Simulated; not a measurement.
Some values are withheld and marked by numbers in brackets.

## Rutile SnO2, size series (96 atoms): a short ab initio trajectory

The cell holds 96 atoms: 32 Sn and 64 O. Its edges and angles: a = 9.474 Å, b = 9.474 Å, c = 12.744 Å, α = 90.0°, β = 90.0°, γ = 90.0°. It derives from SnO2 (rutile), repeated 2×2×4. rutile SnO2 (cell 4.737, 4.737, 3.186, 90, 90, 90), 2 x 2 x 4 conventional cells; ideal positions.

* method: Kohn-Sham DFT, PBE, PAW (set soft_2), plane waves
* program: unnamed code
* settings of one run: cutoff 420 eV, 1×1×1 k-mesh, fixed occupations
* cost: 2 runs, 27 min in all on 4 threads of Arm Neoverse V2, shared host (the runs of this entry)
* notes: One k-point samples the zone, so gaps and level spacings can miss the band edges. The run spans 0.15 ps, too short for its means to be equilibrium values. The pressure of 11 GPa is that of one thermal frame at a volume set beforehand, without the kinetic term. Only the Γ point is sampled, in a cell whose shortest periodic width is 9 Å.
* mean temperature, second half: [1]
* temperature swing, second half: 23.22 K
* mean pressure, second half: 11.46 GPa
* slope of the conserved energy against time, by least squares: 0.037 meV/atom/ps
* free energy per atom: -2386.2621 eV/atom
* density: 7.001 g/cm³
* pressure: 11.46 GPa
* r.m.s. force component: 0.7602 eV/Å
* spacing of highest filled and lowest empty level: 1.165 eV
* wall time of the 2 DFT runs: 27 min

Fill in the bracketed values.

[1] mean temperature, second half (rutile SnO2, size series): 294.1 K. Over the second half of 150 fs the temperature averages 294 K with swings of 23 K r.m.s. The conserved energy stays within 0.12 meV/atom, peak to peak.

[Hosts, paths, dates, database ids (printed as entryN), source tags and the programs' standing remarks are cut or masked in the printed files.]
